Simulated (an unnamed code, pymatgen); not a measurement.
**Powder patterns of CuNi3As with pymatgen**

Aim: the powder lines of CuNi3As, from the structure by a short script. A made-up structure: cell and coordinates come from a PBEsol relaxation of a made-up starting structure.

Library: pymatgen 2026.9.24; kinematic powder X-ray diffraction, neutral independent atoms without anomalous dispersion, Lorentz-polarisation factor of an unpolarised beam without monochromator.

## Run 1: Mo Kα (mean) X-rays, λ = 0.71073 Å

File sample.cif:

```cif
data_sample
_cell_length_a 4.22680
_cell_length_b 4.22680
_cell_length_c 4.22680
_cell_angle_alpha 90.0000
_cell_angle_beta 90.0000
_cell_angle_gamma 90.0000
_space_group_name_H-M_alt 'Pm-3m'
_space_group_IT_number 221
loop_
_space_group_symop_operation_xyz
  'x,y,z'
  '-x,-y,-z'
  '-y,x,z'
  'y,-x,-z'
  '-x,-y,z'
  'x,y,-z'
  'y,-x,z'
  '-y,x,-z'
  'x,-y,-z'
  '-x,y,z'
  '-y,-x,-z'
  'y,x,z'
  '-x,y,-z'
  'x,-y,z'
  'y,x,-z'
  '-y,-x,z'
  'z,x,y'
  '-z,-x,-y'
  'z,-y,x'
  '-z,y,-x'
  'z,-x,-y'
  '-z,x,y'
  'z,y,-x'
  '-z,-y,x'
  '-z,x,-y'
  'z,-x,y'
  '-z,-y,-x'
  'z,y,x'
  '-z,-x,y'
  'z,x,-y'
  '-z,y,x'
  'z,-y,-x'
  'y,z,x'
  '-y,-z,-x'
  'x,z,-y'
  '-x,-z,y'
  '-y,z,-x'
  'y,-z,x'
  '-x,z,y'
  'x,-z,-y'
  '-y,-z,x'
  'y,z,-x'
  '-x,-z,-y'
  'x,z,y'
  'y,-z,-x'
  '-y,z,x'
  'x,-z,y'
  '-x,z,-y'
loop_
_atom_site_label
_atom_site_type_symbol
_atom_site_fract_x
_atom_site_fract_y
_atom_site_fract_z
_atom_site_occupancy
  As1 As 0.500000 0.500000 0.500000 1
  Cu1 Cu 0.000000 0.000000 0.000000 1
  Ni1 Ni 0.500000 0.000000 0.500000 1
```

File run.py:

```python
from pymatgen.analysis.diffraction.xrd import XRDCalculator
from pymatgen.io.cif import CifParser

s = CifParser("sample.cif", occupancy_tolerance=1.01).parse_structures(primitive=False)[0]
print(s.composition.formula, "|", len(s), "sites | density %.3f g/cm^3" % s.density)
calc = XRDCalculator(wavelength="MoKa", debye_waller_factors={"As": 0.3, "Cu": 0.3, "Ni": 0.27})
pat = calc.get_pattern(s, two_theta_range=(2, 65))
from math import pi
print("  2theta        Q        d        I  hkl")
for tt, d, i, hkls in zip(pat.x, pat.d_hkls, pat.y, pat.hkls):
    if i >= 0.1:
        print(f"{tt:8.3f} {2 * pi / d:8.4f} {d:8.4f} {i:8.2f}  " + " ".join("(" + " ".join(map(str, h["hkl"])) + ")x%d" % h["multiplicity"] for h in hkls))
```

```console
$ python run.py
```

```text
Cu1 Ni3 As1 | 5 sites | density 6.917 g/cm^3
  2theta        Q        d        I  hkl
   9.646   1.4865   4.2268    28.29  (1 0 0)x6
  13.657   2.1022   2.9888    28.95  (1 1 0)x12
  16.746   2.5747   2.4403    60.43  (1 1 1)x8
  19.360   2.9730   2.1134   100.00  (2 0 0)x6
  21.672   3.3239   1.8903    13.39  (2 1 0)x24
  23.769   3.6412   1.7256    12.47  (2 1 1)x24
  27.513   4.2045   1.4944    66.68  (2 2 0)x12
  29.218   4.4595   1.4089     6.74  (3 0 0)x6 (2 2 1)x24
  30.837   4.7008   1.3366     5.42  (3 1 0)x24
  32.382   4.9302   1.2744    21.03  (3 1 1)x24
  33.865   5.1494   1.2202    21.36  (2 2 2)x8
  35.292   5.3597   1.1723     2.87  (3 2 0)x24
  36.671   5.5620   1.1297     5.89  (3 2 1)x48
  39.303   5.9460   1.0567     9.00  (4 0 0)x6
  40.565   6.1290   1.0251     3.43  (4 1 0)x24 (3 2 2)x24
  41.795   6.3067   0.9963     2.67  (4 1 1)x24 (3 3 0)x12
  42.996   6.4796   0.9697     6.50  (3 3 1)x24
  44.171   6.6479   0.9451    22.06  (4 2 0)x24
  45.322   6.8120   0.9224     2.20  (4 2 1)x48
  46.450   6.9724   0.9012     1.14  (3 3 2)x24
  48.646   7.2824   0.8628    14.34  (4 2 2)x24
  49.716   7.4326   0.8454     0.92  (5 0 0)x6 (4 3 0)x24
  50.770   7.5797   0.8289     2.30  (5 1 0)x24 (4 3 1)x48
  51.808   7.7241   0.8134     3.67  (5 1 1)x24 (3 3 3)x8
  53.841   8.0051   0.7849     1.53  (5 2 0)x24 (4 3 2)x48
  54.838   8.1420   0.7717     1.07  (5 2 1)x48
  56.796   8.4090   0.7472     3.49  (4 4 0)x12
  57.759   8.5394   0.7358     0.73  (5 2 2)x24 (4 4 1)x24
  58.712   8.6678   0.7249     0.76  (4 3 3)x24 (5 3 0)x24
  59.655   8.7943   0.7145     2.88  (5 3 1)x48
  60.589   8.9191   0.7045     6.45  (6 0 0)x6 (4 4 2)x24
  61.515   9.0421   0.6949     0.27  (6 1 0)x24
[... 2 lines left out ...]
```

It took 1.1 s on 4 threads of Intel(R) Xeon(R) Platinum 8559C (Emerald Rapids), with other jobs on the host, peak memory 0.17 GiB.

34 lines are printed; the strongest is 200 at 19.36° (d = 2.113 Å).

## Run 2: Mo Kα (mean) X-rays, λ = 0.71073 Å

Changes to sample.cif:

```diff
@@ -68,2 +68,4 @@
-  Cu1 Cu 0.000000 0.000000 0.000000 1
-  Ni1 Ni 0.500000 0.000000 0.500000 1
+  Cu1 Cu 0.000000 0.000000 0.000000 0.95
+  Ni1 Ni 0.000000 0.000000 0.000000 0.05
+  Ni2 Ni 0.500000 0.000000 0.500000 0.9833
+  Cu2 Cu 0.500000 0.000000 0.500000 0.0167
```

```console
$ python run.py
```

```text
Cu1.0001 Ni2.9999 As1 | 5 sites | density 6.917 g/cm^3
  2theta        Q        d        I  hkl
   9.646   1.4865   4.2268    28.46  (1 0 0)x6
  13.657   2.1022   2.9888    28.76  (1 1 0)x12
  16.746   2.5747   2.4403    60.43  (1 1 1)x8
  19.360   2.9730   2.1134   100.00  (2 0 0)x6
  21.672   3.3239   1.8903    13.49  (2 1 0)x24
  23.769   3.6412   1.7256    12.39  (2 1 1)x24
  27.513   4.2045   1.4944    66.68  (2 2 0)x12
  29.218   4.4595   1.4089     6.79  (3 0 0)x6 (2 2 1)x24
  30.837   4.7008   1.3366     5.39  (3 1 0)x24
  32.382   4.9302   1.2744    21.03  (3 1 1)x24
  33.865   5.1494   1.2202    21.36  (2 2 2)x8
  35.292   5.3597   1.1723     2.88  (3 2 0)x24
  36.671   5.5620   1.1297     5.86  (3 2 1)x48
  39.303   5.9460   1.0567     9.00  (4 0 0)x6
  40.565   6.1290   1.0251     3.45  (4 1 0)x24 (3 2 2)x24
  41.795   6.3067   0.9963     2.66  (4 1 1)x24 (3 3 0)x12
  42.996   6.4796   0.9697     6.50  (3 3 1)x24
  44.171   6.6479   0.9451    22.06  (4 2 0)x24
  45.322   6.8120   0.9224     2.21  (4 2 1)x48
  46.450   6.9724   0.9012     1.14  (3 3 2)x24
  48.646   7.2824   0.8628    14.34  (4 2 2)x24
  49.716   7.4326   0.8454     0.92  (5 0 0)x6 (4 3 0)x24
  50.770   7.5797   0.8289     2.29  (5 1 0)x24 (4 3 1)x48
  51.808   7.7241   0.8134     3.67  (5 1 1)x24 (3 3 3)x8
  53.841   8.0051   0.7849     1.54  (5 2 0)x24 (4 3 2)x48
  54.838   8.1420   0.7717     1.06  (5 2 1)x48
  56.796   8.4090   0.7472     3.49  (4 4 0)x12
  57.759   8.5394   0.7358     0.74  (5 2 2)x24 (4 4 1)x24
  58.712   8.6678   0.7249     0.76  (4 3 3)x24 (5 3 0)x24
  59.655   8.7943   0.7145     2.88  (5 3 1)x48
  60.589   8.9191   0.7045     6.45  (6 0 0)x6 (4 4 2)x24
  61.515   9.0421   0.6949     0.27  (6 1 0)x24
[... 2 lines left out ...]
```

Run time: 1.1 s on 4 threads of Intel(R) Xeon(R) Platinum 8559C (Emerald Rapids), on a shared host, peak memory 0.17 GiB.

34 lines are printed; the strongest is 200 at 19.36° (d = 2.113 Å), with Cu on site 2 exchanged with Ni on site 3, x = 0.05.

## Run 3: Mo Kα (mean) X-rays, λ = 0.71073 Å

Changes to sample.cif:

```diff
@@ -68,4 +68,4 @@
-  Cu1 Cu 0.000000 0.000000 0.000000 0.95
-  Ni1 Ni 0.000000 0.000000 0.000000 0.05
-  Ni2 Ni 0.500000 0.000000 0.500000 0.9833
-  Cu2 Cu 0.500000 0.000000 0.500000 0.0167
+  Cu1 Cu 0.000000 0.000000 0.000000 0.85
+  Ni1 Ni 0.000000 0.000000 0.000000 0.15
+  Ni2 Ni 0.500000 0.000000 0.500000 0.95
+  Cu2 Cu 0.500000 0.000000 0.500000 0.05
```

```console
$ python run.py
```

```text
Cu1 Ni3 As1 | 5 sites | density 6.917 g/cm^3
  2theta        Q        d        I  hkl
   9.646   1.4865   4.2268    28.82  (1 0 0)x6
  13.657   2.1022   2.9888    28.40  (1 1 0)x12
  16.746   2.5747   2.4403    60.43  (1 1 1)x8
  19.360   2.9730   2.1134   100.00  (2 0 0)x6
  21.672   3.3239   1.8903    13.68  (2 1 0)x24
  23.769   3.6412   1.7256    12.24  (2 1 1)x24
  27.513   4.2045   1.4944    66.68  (2 2 0)x12
  29.218   4.4595   1.4089     6.87  (3 0 0)x6 (2 2 1)x24
  30.837   4.7008   1.3366     5.33  (3 1 0)x24
  32.382   4.9302   1.2744    21.03  (3 1 1)x24
  33.865   5.1494   1.2202    21.36  (2 2 2)x8
  35.292   5.3597   1.1723     2.92  (3 2 0)x24
  36.671   5.5620   1.1297     5.80  (3 2 1)x48
  39.303   5.9460   1.0567     9.00  (4 0 0)x6
  40.565   6.1290   1.0251     3.49  (4 1 0)x24 (3 2 2)x24
  41.795   6.3067   0.9963     2.63  (4 1 1)x24 (3 3 0)x12
  42.996   6.4796   0.9697     6.50  (3 3 1)x24
  44.171   6.6479   0.9451    22.06  (4 2 0)x24
  45.322   6.8120   0.9224     2.23  (4 2 1)x48
  46.450   6.9724   0.9012     1.13  (3 3 2)x24
  48.646   7.2824   0.8628    14.34  (4 2 2)x24
  49.716   7.4326   0.8454     0.93  (5 0 0)x6 (4 3 0)x24
  50.770   7.5797   0.8289     2.27  (5 1 0)x24 (4 3 1)x48
  51.808   7.7241   0.8134     3.67  (5 1 1)x24 (3 3 3)x8
  53.841   8.0051   0.7849     1.55  (5 2 0)x24 (4 3 2)x48
  54.838   8.1420   0.7717     1.05  (5 2 1)x48
  56.796   8.4090   0.7472     3.49  (4 4 0)x12
  57.759   8.5394   0.7358     0.74  (5 2 2)x24 (4 4 1)x24
  58.712   8.6678   0.7249     0.76  (4 3 3)x24 (5 3 0)x24
  59.655   8.7943   0.7145     2.88  (5 3 1)x48
  60.589   8.9191   0.7045     6.45  (6 0 0)x6 (4 4 2)x24
  61.515   9.0421   0.6949     0.28  (6 1 0)x24
[... 2 lines left out ...]
```

It took 1.1 s on 4 threads of Intel(R) Xeon(R) Platinum 8559C (Emerald Rapids), with other jobs on the host, peak memory 0.17 GiB.

34 lines are printed; the strongest is 200 at 19.36° (d = 2.113 Å), with Cu on site 2 exchanged with Ni on site 3, x = 0.15.

## Run 4: Mo Kα (mean) X-rays, λ = 0.71073 Å

Changes to sample.cif:

```diff
@@ -68,4 +68,4 @@
-  Cu1 Cu 0.000000 0.000000 0.000000 0.85
-  Ni1 Ni 0.000000 0.000000 0.000000 0.15
-  Ni2 Ni 0.500000 0.000000 0.500000 0.95
-  Cu2 Cu 0.500000 0.000000 0.500000 0.05
+  Cu1 Cu 0.000000 0.000000 0.000000 0.7
+  Ni1 Ni 0.000000 0.000000 0.000000 0.3
+  Ni2 Ni 0.500000 0.000000 0.500000 0.9
+  Cu2 Cu 0.500000 0.000000 0.500000 0.1
```

```console
$ python run.py
```

```text
Cu1 Ni3 As1 | 5 sites | density 6.917 g/cm^3
  2theta        Q        d        I  hkl
   9.646   1.4865   4.2268    29.36  (1 0 0)x6
  13.657   2.1022   2.9888    27.85  (1 1 0)x12
  16.746   2.5747   2.4403    60.43  (1 1 1)x8
  19.360   2.9730   2.1134   100.00  (2 0 0)x6
  21.672   3.3239   1.8903    13.98  (2 1 0)x24
  23.769   3.6412   1.7256    12.00  (2 1 1)x24
  27.513   4.2045   1.4944    66.68  (2 2 0)x12
  29.218   4.4595   1.4089     7.01  (3 0 0)x6 (2 2 1)x24
  30.837   4.7008   1.3366     5.24  (3 1 0)x24
  32.382   4.9302   1.2744    21.03  (3 1 1)x24
  33.865   5.1494   1.2202    21.36  (2 2 2)x8
  35.292   5.3597   1.1723     2.97  (3 2 0)x24
  36.671   5.5620   1.1297     5.71  (3 2 1)x48
  39.303   5.9460   1.0567     9.00  (4 0 0)x6
  40.565   6.1290   1.0251     3.55  (4 1 0)x24 (3 2 2)x24
  41.795   6.3067   0.9963     2.59  (4 1 1)x24 (3 3 0)x12
  42.996   6.4796   0.9697     6.50  (3 3 1)x24
  44.171   6.6479   0.9451    22.06  (4 2 0)x24
  45.322   6.8120   0.9224     2.26  (4 2 1)x48
  46.450   6.9724   0.9012     1.11  (3 3 2)x24
  48.646   7.2824   0.8628    14.34  (4 2 2)x24
  49.716   7.4326   0.8454     0.94  (5 0 0)x6 (4 3 0)x24
  50.770   7.5797   0.8289     2.24  (5 1 0)x24 (4 3 1)x48
  51.808   7.7241   0.8134     3.67  (5 1 1)x24 (3 3 3)x8
  53.841   8.0051   0.7849     1.57  (5 2 0)x24 (4 3 2)x48
  54.838   8.1420   0.7717     1.04  (5 2 1)x48
  56.796   8.4090   0.7472     3.49  (4 4 0)x12
  57.759   8.5394   0.7358     0.75  (5 2 2)x24 (4 4 1)x24
  58.712   8.6678   0.7249     0.75  (4 3 3)x24 (5 3 0)x24
  59.655   8.7943   0.7145     2.88  (5 3 1)x48
  60.589   8.9191   0.7045     6.45  (6 0 0)x6 (4 4 2)x24
  61.515   9.0421   0.6949     0.28  (6 1 0)x24
[... 2 lines left out ...]
```

It took 1.1 s on 4 threads of Intel(R) Xeon(R) Platinum 8559C (Emerald Rapids), with other jobs on the host, peak memory 0.17 GiB.

34 lines are printed; the strongest is 200 at 19.36° (d = 2.113 Å), with Cu on site 2 exchanged with Ni on site 3, x = 0.3.

## Run 5: Mo Kα (mean) X-rays, λ = 0.71073 Å

Changes to sample.cif:

```diff
@@ -68,4 +68,4 @@
-  Cu1 Cu 0.000000 0.000000 0.000000 0.7
-  Ni1 Ni 0.000000 0.000000 0.000000 0.3
-  Ni2 Ni 0.500000 0.000000 0.500000 0.9
-  Cu2 Cu 0.500000 0.000000 0.500000 0.1
+  Cu1 Cu 0.000000 0.000000 0.000000 0.6
+  Ni1 Ni 0.000000 0.000000 0.000000 0.4
+  Ni2 Ni 0.500000 0.000000 0.500000 0.8667
+  Cu2 Cu 0.500000 0.000000 0.500000 0.1333
```

```console
$ python run.py
```

```text
Cu0.9999 Ni3.0001 As1 | 5 sites | density 6.917 g/cm^3
  2theta        Q        d        I  hkl
   9.646   1.4865   4.2268    29.72  (1 0 0)x6
  13.657   2.1022   2.9888    27.49  (1 1 0)x12
  16.746   2.5747   2.4403    60.43  (1 1 1)x8
  19.360   2.9730   2.1134   100.00  (2 0 0)x6
  21.672   3.3239   1.8903    14.17  (2 1 0)x24
  23.769   3.6412   1.7256    11.85  (2 1 1)x24
  27.513   4.2045   1.4944    66.68  (2 2 0)x12
  29.218   4.4595   1.4089     7.10  (3 0 0)x6 (2 2 1)x24
  30.837   4.7008   1.3366     5.18  (3 1 0)x24
  32.382   4.9302   1.2744    21.03  (3 1 1)x24
  33.865   5.1494   1.2202    21.36  (2 2 2)x8
  35.292   5.3597   1.1723     3.00  (3 2 0)x24
  36.671   5.5620   1.1297     5.65  (3 2 1)x48
  39.303   5.9460   1.0567     9.00  (4 0 0)x6
  40.565   6.1290   1.0251     3.58  (4 1 0)x24 (3 2 2)x24
  41.795   6.3067   0.9963     2.57  (4 1 1)x24 (3 3 0)x12
  42.996   6.4796   0.9697     6.50  (3 3 1)x24
  44.171   6.6479   0.9451    22.06  (4 2 0)x24
  45.322   6.8120   0.9224     2.29  (4 2 1)x48
  46.450   6.9724   0.9012     1.10  (3 3 2)x24
  48.646   7.2824   0.8628    14.34  (4 2 2)x24
  49.716   7.4326   0.8454     0.95  (5 0 0)x6 (4 3 0)x24
  50.770   7.5797   0.8289     2.22  (5 1 0)x24 (4 3 1)x48
  51.808   7.7241   0.8134     3.67  (5 1 1)x24 (3 3 3)x8
  53.841   8.0051   0.7849     1.59  (5 2 0)x24 (4 3 2)x48
  54.838   8.1420   0.7717     1.03  (5 2 1)x48
  56.796   8.4090   0.7472     3.49  (4 4 0)x12
  57.759   8.5394   0.7358     0.76  (5 2 2)x24 (4 4 1)x24
  58.712   8.6678   0.7249     0.74  (4 3 3)x24 (5 3 0)x24
  59.655   8.7943   0.7145     2.88  (5 3 1)x48
  60.589   8.9191   0.7045     6.45  (6 0 0)x6 (4 4 2)x24
  61.515   9.0421   0.6949     0.28  (6 1 0)x24
[... 2 lines left out ...]
```

Run time: 1.1 s on 4 threads of Intel(R) Xeon(R) Platinum 8559C (Emerald Rapids) (shared host), peak memory 0.17 GiB.

34 lines are printed; the strongest is 200 at 19.36° (d = 2.113 Å), with Cu on site 2 exchanged with Ni on site 3, x = 0.4.

**Reading.** The cell of run 1 is cubic, Pm-3m. In the true structure no condition holds for general hkl: the lattice is primitive. The space group sets no further condition on zones or rows. Absences alone leave P23, Pm-3, P432, P-43m and Pm-3m; intensities must choose among them.

[Logs are printed without paths, hosts, clocks, repeated set-up lines and the standing remarks that a program may print on its own settings, such as how far it seeks lower states.]

[A formula made up here can match a known compound.]
